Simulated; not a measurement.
## BAs (honeycomb monolayer): converging the G0W0 gap

Wanted: a G0W0 gap for BAs (honeycomb monolayer) that is converged in bands and cutoff, or an estimate of the limit.

Main program and level: unnamed code; G0W0 on PBE, plane waves, PAW.

## (1) The starting structure

The cell holds 2 atoms: 1 B and 1 As. Its edges and angles: a = 3.384 Å, b = 3.384 Å, c = 23.200 Å, α = 90.0°, β = 90.0°, γ = 120.0°. Vacuum lies along c.

The structure was relaxed with PBE. The runs that relaxed it are not among those shown. The default PAW set here is soft_2. Its files were made with PBE. The Coulomb interaction is cut off across the vacuum.

## (2) 99 empty bands, screening to 33 eV

G0W0 replaces the xc potential by the self-energy, built once from these orbitals. Only a window of levels is corrected, while the sums run over the empty bands that the input names.

input.yaml

```yaml
crystal:
  lattice:
    - [3.3844929256, 0.0, 0.0]
    - [-1.6922464628, 2.9310568525, 0.0]
    - [0.0, 0.0, 23.2]
  atoms:
    - { symbol: B, position: [0.3333333333, 0.6666666667, 0.4998895178] }
    - { symbol: As, position: [0.6666666667, 0.3333333333, 0.5001104822] }
  periodic: [true, true, false]
kpoints:
  mp_grid: { grid: [9, 9, 1] }
hamiltonian:
  xc: pbe
scf:
  occupations: { method: fixed }
gw:
  n_empty_bands: 99
  ecut_chi: 33.0
  qp_bands: [v2, c2]
  qp_kpoints: band_edges
  screening: { model: contour_deformation }
```

Run with:

```console
dft run input.yaml --threads 3 --pin off --max-ram 92160MiB --backend cuda --events-out ev --progress --plain --runs-dir out --devices 1 --max-vram 13GiB  # rebuilt from the run's record
```

Numbers of over 12 decimals in the logs are rounded to 6 here.

Log:

```text
GPUs: using 1 of 1 available (devices: 1).
Engine: dft, x86_64-unknown-linux-gnu
Pseudopotentials: kind: paw
Pseudopotential: B, paw, valence charge 3, recommended cutoff 420 eV (normal), B.paw
Pseudopotential: As, paw, valence charge 15, recommended cutoff 420 eV (normal), As.paw
Functional definition: PBE
  parameter kappa = 0.804
  parameter beta = 0.066725
  exchange = pbe_x(kappa = kappa, mu = beta*pi^2/3)
  correlation = pbe_c(beta = beta)
device memory: the entry about to start is reckoned to put 0.9 GiB on a device that reports 47.6 GiB free (of which the cap on the GPU budget leaves the run 13.0 GiB)
GPU FFT provider: cuFFT
GPU libraries: cuBLAS 13.8.2, cuFFT 12.4.0, cuSOLVER 12.3.4
Crystal: 2 atoms, lattice volume = 230.147 Å³
Basis set: ecut = 420 eV, 4517 PW (Γ)
Bands: 13, of which v1, the nominal top of the filled ones, is band 9 counted from 1 (8 counted from 0)
Symmetry: 6 space group operations
Space group: P3m1 (ITA 156), of the structure as read, at distance tolerance 6.1e-5 Å
k-points: 12 of 81 (time reversal used)
Non-local potential: B, projectors of the file, l = 0: 2, l = 1: 2, l = 2: 1
Non-local potential: As, projectors of the file, l = 0: 2, l = 1: 2, l = 2: 3, l = 3: 1
PAW form: soft (Blöchl's): semilocal exchange-correlation on the pseudo side does not see the compensation charge
PAW one-centre angular grid: B, 110 points (default); XC on 64 Gauss nodes
PAW one-centre angular grid: As, 590 points (default); XC on 64 Gauss nodes
Initial density: superposition of atomic densities (neutral atoms: chi_scale 0, normalization atom), corrected by the library's trained network
Initial wavefunctions: pseudopotential atomic-orbital guess
GPU buffer pool allocated for 92160 grid points (all kernels)
GPU transforms: local potential and band sums: pruned to the plane-wave sphere, on 24×24×160
Functional: x = pbe(κ = 0.804, μ = 0.219515), c = pbe(β = 0.066725)
SCF iter   1: F=—  HF=-5011.340178 eV  |F-HF|=—  |Δ(HF+E_count)|=         —  Δρ=1.01e-3  dr2=2.32e-3  ethr=1.77e-3  ⟨swp⟩=5.8  Hψ=906  notcnv=0  defer=18
preconditioner: auto → none  [insulator: Δε(μ)=0.726 eV  Ē_g=10.932 eV  n_scr=12 (ndim 8)  ℏωp=6.9 eV  f_vac=0.805  ε∞_Penn≈1.4]
SCF iter   2: F=—  HF=-5011.341418 eV  |F-HF|=—  |Δ(HF+E_count)|=   1.24e-3  Δρ=3.98e-4  dr2=3.17e-4  ethr=1.29e-5  ⟨swp⟩=4.8  Hψ=507  notcnv=0  defer=24
SCF iter   3: F=—  HF=-5011.341978 eV  |F-HF|=—  |Δ(HF+E_count)|=   5.60e-4  Δρ=2.01e-4  dr2=7.85e-5  ethr=1.76e-6  ⟨swp⟩=3.4  Hψ=303  notcnv=0  defer=24
SCF iter   4: F=—  HF=-5011.342157 eV  |F-HF|=—  |Δ(HF+E_count)|=   1.78e-4  Δρ=2.72e-5  dr2=9.12e-6  ethr=4.36e-7  ⟨swp⟩=2.9  Hψ=248  notcnv=0  defer=24
SCF iter   5: F=—  HF=-5011.342156 eV  |F-HF|=—  |Δ(HF+E_count)|=   8.33e-7  Δρ=1.57e-5  dr2=4.90e-7  ethr=5.07e-8  ⟨swp⟩=3.2  Hψ=258  notcnv=0  defer=24
SCF iter   6: F=-5011.342156 eV  HF=-5011.342156 eV  |F-HF|=3.24e-8  |Δ(HF+E_count)|=   3.34e-7  Δρ=4.56e-6  dr2=2.55e-8  ethr=5.56e-10  ⟨swp⟩=13.5  Hψ=955  notcnv=0
SCF 1 converged in 6 iterations: F = -5011.342156 eV  dr2 = 2.55e-8
  greatest PAW one-centre occupation: 0.999 electrons in one spin orbital (limit 2), on the As atom at site 1 (counted from 0), in its partial waves of l = 2
device memory: the entry about to start is reckoned to put 0.9 GiB on a device that reports 47.5 GiB free (of which the cap on the GPU budget leaves the run 13.0 GiB)
NSCF: frozen V_eff on 12 k-points, pencils in batches of 32, up to order 52
the band table was solved once the SCF had ended and its energy, with any forces and stress, was formed, with the checks that follow a solve (1708 applications of the Hamiltonian). They found nothing against the state; the energy, forces and stress were not computed again (output.eigenvalues in the input reference)
device memory: the entry about to start is reckoned to put 4.1 GiB on a device that reports 47.5 GiB free (of which the cap on the GPU budget leaves the run 13.0 GiB)
NSCF: frozen V_eff on 12 k-points
G₀W₀ screening: q 1/12
[... further progress lines ...]
device memory: the entry about to start is reckoned to put 0.5 GiB on a device that reports 47.4 GiB free (of which the cap on the GPU budget leaves the run 13.0 GiB)
NSCF: frozen V_eff on 1 k-points
SCF converged after 6 iterations
Free energy (F): -5011.342156 eV
Harris-Foulkes:  -5011.342156 eV  (|F-HF|=3.24e-8)
Internal energy: -5011.342156 eV  (E = F + TS)
E sigma→0 (E₀):  -5011.342156 eV
Fermi energy:    -4.907920 eV
--- Per-component energies (eV) ---
  E_band       = -491.779884
  E_kinetic    = 149.260050
  E_local      = -17214.670374  (includes V_loc(G=0)·N_el)
  E_nonlocal   = -657.571823
  E_hartree    = 8559.630131
  E_xc         = -109.686181
  E_vxc        = -115.212728  (∫ρ·V_xc dr)
  E_paw        = -1915.167503  (= ΣΔE_a)
  E_vpaw       = 227.159142  (= ΣTr[D̂ρ^β])
  E_aug_tail   = 0.000004  (compensation charges beyond the density's cutoff)
  E_ewald      = 6176.863540
  E_smearing   = -0.000000  (= −TS)
  E_closure    = -0.000000  (closes the sum)
  Σ components = -5011.342156   (vs F -5011.342156, Δ=0.00e0)
--- Band table (eV; the first three rows and the last of 12) ---
  k-point 0: bands = [... 5 lower, -18.7278, -8.8246, -6.4441, -6.4441, -1.3017 (-1.3018°), -1.1144 (-1.1145°), -0.2569, -0.0909]
  k-point 1: bands = [... 5 lower, -18.5577, -8.6318, -7.4930, -6.7970, -1.1064 (-1.1065°), -0.9681 (-0.9683°), -0.0489, 0.4696]
  k-point 2: bands = [... 5 lower, -18.0591, -9.4850, -8.0638, -7.5003, -1.5592, -0.4181 (-0.4183°), 0.2073, 0.6565]
  k-point 11: bands = [... 5 lower, -15.8425, -12.7987, -10.8892, -4.9079, -4.1525, 1.5111, 1.6949, 3.5688]
  ° read free of the cell's end (the report's vacuum.weakly_bound_levels)
--- G₀W₀: contour deformation, 7 samples at zero and on the imaginary axis and 3 off it, 81 q-points, 99 empty bands' worth ---
  eigenvalues of the whole cell's RPA ε∞ on this k-mesh (on a slab, of 1 + 4πα/V) = 1.1103, 5.9405, 5.9405; static W/v taken at q = 0 is 0.411044
  bands read: the sum over 108 bands ends inside a degenerate multiplet in 1 slot, whose members it reads at an even weight; the widest, k=0: bands 108 to 109 (counted from 1) at 1/2 each
  gw.qp_kpoints: band_edges: 8 of 12 stored k-points solved, in 1 pass; an edge of the gap read off the rows below is read off those points alone
    valence top: of the k-points left out ik 7 came nearest to being solved in a further pass, in band 9 (counted from 1, as in the quasiparticle table): it holds the edge there only if its correction is more favourable than any solved in that band by at least 1.538 eV; those differ by 0.198 eV
    conduction bottom: of the k-points left out ik 7 came nearest to being solved in a further pass, in band 10 (counted from 1, as in the quasiparticle table): it holds the edge there only if its correction is more favourable than any solved in that band by at least 1.437 eV; those differ by 1.009 eV
  `?` marks the rows in doubt; gw_qp.tsv's column doubts and the gw_qp event give each row's grounds
    ik  band        ε_KS         Σx   Σc(E_QP)       V_xc       Z   E_QP_lin       E_QP  E_QP is
     0     8     -6.4441   -17.5613     2.2945   -15.3155  0.6441    -6.3958    -6.3954  root
     0     9     -6.4441   -17.5613     2.2945   -15.3155  0.6441    -6.3958    -6.3954  root
     0    10     -1.3017    -4.2542    -2.9382    -7.5398  0.6819    -0.9309    -0.9543  root
     0    11     -1.1144    -7.6862    -3.8756   -12.2319  0.6548    -0.2728    -0.4443  root ?
     1     8     -7.4930   -17.7720     2.6007   -15.1865  0.6098    -7.4779    -7.4778  root
     1     9     -6.7970   -17.4811     2.3851   -15.1226  0.6371    -6.7705    -6.7703  root
     1    10     -1.1064    -5.2814    -3.2754    -9.0255  0.6655    -0.5845    -0.6378  root
     1    11     -0.9681    -5.5598    -3.3501    -9.4369  0.6686    -0.3662    -0.4410  root
     2     8     -8.0638   -14.2592     2.9696   -11.1329  0.5451    -8.2253    -8.2205  root ?
     2     9     -7.5003   -17.4516     2.6217   -14.8189  0.6233    -7.5112    -7.5112  root
     2    10     -1.5592    -8.7758    -3.6047   -13.7366  0.6388    -0.6426    -0.2031  root ?
     2    11     -0.4181    -1.4032    -2.3474    -3.7821  0.7069    -0.3865    -0.3866  root
     3     8     -8.1165   -17.4981     2.8554   -14.6047  0.6140    -8.1546    -8.1545  root
     3     9     -7.1685   -13.8512     2.3279   -11.3739  0.5649    -7.3228    -7.3178  root ?
     3    10     -2.0890    -8.6734    -4.0839   -13.4335  0.6454    -1.2294    -1.4127  root ?
     3    11     -1.6127    -7.1051    -4.1994   -11.8405  0.5858    -1.0216    -1.0767  root ?
     4     8     -8.4559   -17.5380     2.9872   -14.4990  0.6111    -8.5081    -8.5077  root
     4     9     -6.1695   -13.5184     1.5990   -11.7998  0.6150    -6.2912    -6.2890  root
     4    10     -3.1666    -7.4848    -3.2358   -11.2359  0.6318    -2.5798    -2.6512  root
     4    11     -2.3809    -8.6664    -3.9993   -13.3308  0.6494    -1.5464    -1.7157  root ?
     8     8     -9.1792   -17.4252     3.2204   -14.1341  0.5898    -9.2507    -9.2499  root ?
     8     9     -5.7996   -13.4283     1.3377   -12.0013  0.6257    -5.8900    -5.8889  root
     8    10     -3.5099    -7.6554    -3.0265   -11.1926  0.6381    -2.9332    -2.9991  root
     8    11     -1.4450    -8.6108    -4.3087   -13.5736  0.6208    -0.5959    -0.7909  root ?
    10     8    -10.2690   -17.2622     3.6763   -13.5135  0.5379   -10.3423   -10.3414  root ?
    10     9     -5.6278   -13.1349     1.0883   -11.9790  0.6273    -5.6961    -5.6955  root
    10    10     -3.4635    -8.1306    -2.9650   -11.6260  0.6313    -2.8564    -2.9332  root
    10    11      0.5700    -8.0295    -4.3812   -13.7982  0.6069     1.5298     1.9575  root ?
    11     8    -10.8892   -17.0813     3.9035   -13.0831  0.5420   -10.9860   -10.9839  root ?
    11     9     -4.9079   -13.4672     0.7219   -12.7283  0.6459    -4.9249    -4.9248  root
    11    10     -4.1525    -7.9116    -2.6406   -11.0685  0.6391    -3.5658    -3.6362  root
    11    11      1.5111    -3.2744    -3.6410    -7.1552  0.6767     1.7579     1.7508  root
```

Wall time 20 s (1 × NVIDIA H100 80GB HBM3 (shared by 6 runs) with 3 threads of AMD EPYC 7R13 (Zen 3), shared host); peak memory 1.2 GiB.

In the SCF lines HF is the Harris–Foulkes energy and dr2 the Hartree energy of the density residual, in eV; the loop may stop once dr2 is under the threshold and the program's other checks hold. Hψ counts applications of the Hamiltonian.

Numbers from this step:

```yaml
bands_summed: 108
plane_waves_in_the_screening_matrix: 111
q_points_in_the_mesh: 81
g0w0_gap_on_the_mesh: 1.289 eV
k_of_the_valence_top: 0.3333, 0.3333, 0
k_of_the_conduction_bottom: 0.3333, 0.3333, 0
starting_gap_on_the_mesh: 0.7554 eV
z_at_the_valence_top: 0.6459
z_at_the_conduction_bottom: 0.6391
least_direct_g0w0_gap_on_the_computed_points: 1.289 eV
```

The gap on the mesh goes from 0.76 eV to 1.29 eV, a correction of +0.53 eV. Between the two edge states, bare exchange in place of the xc potential would open the gap by 3.90 eV, and correlation takes back 3.36 eV.

## (3) 280 empty bands, screening to 66 eV

Another rung: the empty bands reach about as high as the screening cutoff, so the two stay in balance.

input.yaml, as its differences from that of step 2:

```diff
@@ -16,4 +16,4 @@
 gw:
-  n_empty_bands: 99
-  ecut_chi: 33.0
+  n_empty_bands: 280
+  ecut_chi: 66.0
   qp_bands: [v2, c2]
```

Log:

```text
GPUs: using 1 of 1 available (devices: 1).
[...]
GPU FFT provider: cuFFT
GPU libraries: cuBLAS 13.8.2, cuFFT 12.4.0, cuSOLVER 12.3.4
Crystal: 2 atoms, lattice volume = 230.147 Å³
Basis set: ecut = 420 eV, 4517 PW (Γ)
Bands: 13, of which v1, the nominal top of the filled ones, is band 9 counted from 1 (8 counted from 0)
Symmetry: 6 space group operations
[...]
k-points: 12 of 81 (time reversal used)
[...]
GPU buffer pool allocated for 92160 grid points (all kernels)
[...]
SCF iter   1: F=—  HF=-5011.340178 eV  |F-HF|=—  |Δ(HF+E_count)|=         —  Δρ=1.01e-3  dr2=2.32e-3  ethr=1.77e-3  ⟨swp⟩=5.8  Hψ=906  notcnv=0  defer=18
[...]
SCF iter   6: F=-5011.342156 eV  HF=-5011.342156 eV  |F-HF|=3.24e-8  |Δ(HF+E_count)|=   3.34e-7  Δρ=4.56e-6  dr2=2.55e-8  ethr=5.56e-10  ⟨swp⟩=13.5  Hψ=955  notcnv=0
SCF 1 converged in 6 iterations: F = -5011.342156 eV  dr2 = 2.55e-8
[...]
NSCF: frozen V_eff on 12 k-points, pencils in batches of 32, up to order 52
[...]
NSCF: frozen V_eff on 12 k-points
G₀W₀ screening: q 1/12
[... further progress lines ...]
[...]
SCF converged after 6 iterations
Free energy (F): -5011.342156 eV
[...]
Internal energy: -5011.342156 eV  (E = F + TS)
E sigma→0 (E₀):  -5011.342156 eV
Fermi energy:    -4.907920 eV
[...]
--- Band table (eV; the first three rows and the last of 12) ---
  k-point 0: bands = [... 5 lower, -18.7278, -8.8246, -6.4441, -6.4441, -1.3017 (-1.3018°), -1.1144 (-1.1145°), -0.2569, -0.0909]
[...]
° read free of the cell's end (the report's vacuum.weakly_bound_levels)
[...]
0     8     -6.4441   -17.5613     1.9383   -15.3155  0.6387    -6.7691    -6.7516  root
     0     9     -6.4441   -17.5613     1.9383   -15.3155  0.6387    -6.7691    -6.7516  root
     0    10     -1.3017    -4.2542    -3.0576    -7.5398  0.6771    -1.0652    -1.0737  root
     0    11     -1.1144    -7.6862    -4.0215   -12.2319  0.6471    -0.5175    -0.5902  root
     1     8     -7.4930   -17.7720     2.2917   -15.1865  0.6053    -7.8074    -7.7868  root
     1     9     -6.7970   -17.4811     2.0429   -15.1226  0.6325    -7.1316    -7.1126  root
     1    10     -1.1064    -5.2814    -3.4233    -9.0255  0.6603    -0.7655    -0.7855  root
     1    11     -0.9681    -5.5598    -3.4891    -9.4369  0.6643    -0.5477    -0.5801  root
     2     8     -8.0638   -14.2592     2.8156   -11.1329  0.5389    -8.3969    -8.3746  root ?
[...]
3     9     -7.1685   -13.8512     2.1557   -11.3739  0.5594    -7.5177    -7.4901  root ?
[...]
3    11     -1.6127    -7.1051    -4.4404   -11.8405  0.5821    -1.3363    -1.3176  root ?
[...]
8     8     -9.1792   -17.4252     2.9501   -14.1341  0.5861    -9.5450    -9.5202  root ?
[...]
10     8    -10.2690   -17.2622     3.4417   -13.5135  0.5369   -10.5906   -10.5759  root ?
[...]
10    10     -3.4635    -8.1306    -3.2072   -11.6260  0.6240    -3.1598    -3.1754  root
    10    11      0.5700    -8.0295    -5.2473   -13.7982  0.6061     1.1963     1.0914  root ?
    11     8    -10.8892   -17.0813     3.6872   -13.0831  0.5454   -11.2271   -11.2003  root ?
    11     9     -4.9079   -13.4672     0.4611   -12.7283  0.6389    -5.1991    -5.1857  root
    11    10     -4.1525    -7.9116    -2.8832   -11.0685  0.6318    -3.8660    -3.8788  root
    11    11      1.5111    -3.2744    -3.7607    -7.1552  0.6794     1.6327     1.6311  root
```

The job ended after 49 s (1 × NVIDIA H100 80GB HBM3 (shared by 6 runs) with 3 threads; peak memory 1.6 GiB; 70 s of CPU time).

Numbers from this step:

| Quantity | Value |
| --- | --- |
| bands summed | 289 |
| plane waves in the screening matrix | 271 |
| q-points in the mesh | 81 |
| G0W0 gap on the mesh | 1.307 eV |
| k of the valence top | 0.3333, 0.3333, 0 |
| k of the conduction bottom | 0.3333, 0.3333, 0 |
| starting gap on the mesh | 0.7554 eV |
| Z at the valence top | 0.6389 |
| Z at the conduction bottom | 0.6318 |
| least direct G0W0 gap on the computed points | 1.307 eV |

Against the run with 9×9×1 mesh, 99 empty bands, screening to 33 eV, the gap moves by +0.018 eV.

## (4) 602 empty bands, screening to 110 eV

input.yaml, as its differences from that of step 3:

```diff
@@ -15,5 +15,6 @@
   occupations: { method: fixed }
+  convergence: { dr2_threshold: 1.0e-10 }
 gw:
-  n_empty_bands: 280
-  ecut_chi: 66.0
+  n_empty_bands: 602
+  ecut_chi: 110.0
   qp_bands: [v2, c2]
```

Log:

```text
GPUs: using 1 of 1 available (devices: 1).
[...]
GPU FFT provider: cuFFT
GPU libraries: cuBLAS 13.8.2, cuFFT 12.4.0, cuSOLVER 12.3.4
Crystal: 2 atoms, lattice volume = 230.147 Å³
Basis set: ecut = 420 eV, 4517 PW (Γ)
Bands: 13, of which v1, the nominal top of the filled ones, is band 9 counted from 1 (8 counted from 0)
Symmetry: 6 space group operations
[...]
k-points: 12 of 81 (time reversal used)
[...]
10    11      0.5702    -8.0295    -5.3867   -13.7981  0.6156     1.0144     0.9522  root
    11     8    -10.8890   -17.0813     3.5656   -13.0831  0.5450   -11.3768   -11.3216  root ?
    11     9     -4.9078   -13.4672     0.3209   -12.7283  0.6369    -5.3637    -5.3258  root
    11    10     -4.1524    -7.9116    -3.0034   -11.0684  0.6292    -3.9956    -3.9990  root
    11    11      1.5113    -3.2744    -3.8068    -7.1550  0.6800     1.5856     1.5851  root
[key lines of the parts left out:]
SCF converged after 9 iterations
Free energy (F): -5011.342156 eV
Fermi energy:    -4.907758 eV
```

Wall time 55 s (1 × NVIDIA H100 80GB HBM3 (shared by 6 runs) with 3 threads); peak memory 2.6 GiB.

Numbers from this step:

```
bands summed                                 : 611
plane waves in the screening matrix          : 573
G0W0 gap on the mesh                         : 1.327 eV
k of the valence top                         : 0.3333, 0.3333, 0
k of the conduction bottom                   : 0.3333, 0.3333, 0
starting gap on the mesh                     : 0.7554 eV
least direct G0W0 gap on the computed points : 1.327 eV
```

Against the run with 9×9×1 mesh, 280 empty bands, screening to 66 eV, the gap moves by +0.020 eV.

## (5) 1107 empty bands, screening to 165 eV

input.yaml, as its differences from that of step 4:

```diff
@@ -15,6 +15,5 @@
   occupations: { method: fixed }
-  convergence: { dr2_threshold: 1.0e-10 }
 gw:
-  n_empty_bands: 602
-  ecut_chi: 110.0
+  n_empty_bands: 1107
+  ecut_chi: 165.0
   qp_bands: [v2, c2]
```

Log:

```text
GPUs: using 1 of 1 available (devices: 1).
[...]
GPU FFT provider: cuFFT
GPU libraries: cuBLAS 13.8.2, cuFFT 12.4.0, cuSOLVER 12.3.4
Crystal: 2 atoms, lattice volume = 230.147 Å³
Basis set: ecut = 420 eV, 4517 PW (Γ)
Bands: 13, of which v1, the nominal top of the filled ones, is band 9 counted from 1 (8 counted from 0)
Symmetry: 6 space group operations
[...]
k-points: 12 of 81 (time reversal used)
[...]
10    11      0.5700    -8.0295    -5.4666   -13.7982  0.5953     0.9006     0.8721  root ?
    11     8    -10.8892   -17.0813     3.5085   -13.0831  0.5431   -11.4542   -11.3789  root ?
    11     9     -4.9079   -13.4672     0.2589   -12.7283  0.6367    -5.4448    -5.3879  root
    11    10     -4.1525    -7.9116    -3.0606   -11.0685  0.6285    -4.0551    -4.0563  root
    11    11      1.5111    -3.2744    -3.8230    -7.1552  0.6791     1.5692     1.5689  root
[key lines of the parts left out:]
SCF converged after 6 iterations
Free energy (F): -5011.342156 eV
Fermi energy:    -4.907920 eV
```

Wall time 2.6 min (1 × NVIDIA H100 80GB HBM3 (shared by 6 runs) with 3 threads); peak memory 5.5 GiB; 4.6 min of CPU time.

Numbers from this step:

```
bands summed                                 : 1116
plane waves in the screening matrix          : 1153
G0W0 gap on the mesh                         : 1.332 eV
k of the valence top                         : 0.3333, 0.3333, 0
k of the conduction bottom                   : 0.3333, 0.3333, 0
starting gap on the mesh                     : 0.7554 eV
least direct G0W0 gap on the computed points : 1.332 eV
```

Against the run with 9×9×1 mesh, 602 empty bands, screening to 110 eV, the gap moves by +0.005 eV.

(Continued in part 2 of 2.)

[Paths, hosts, dates, memory and timing lines, banners, echoed tables and standing remarks are left out of the program output.]

[Logs are printed without paths, hosts, clocks, repeated set-up lines and the standing remarks that a program may print on its own settings, such as how far it seeks lower states.]

[Runs of the session that timed out or met a known fault of the program may be left out.]

[Cells called generated may have been cut or substituted from an entry of the Crystallography Open Database or the Materials Project.]

[Hosts, paths, dates, database ids (printed as entryN), source tags and the programs' standing remarks are cut or masked in the printed files.]
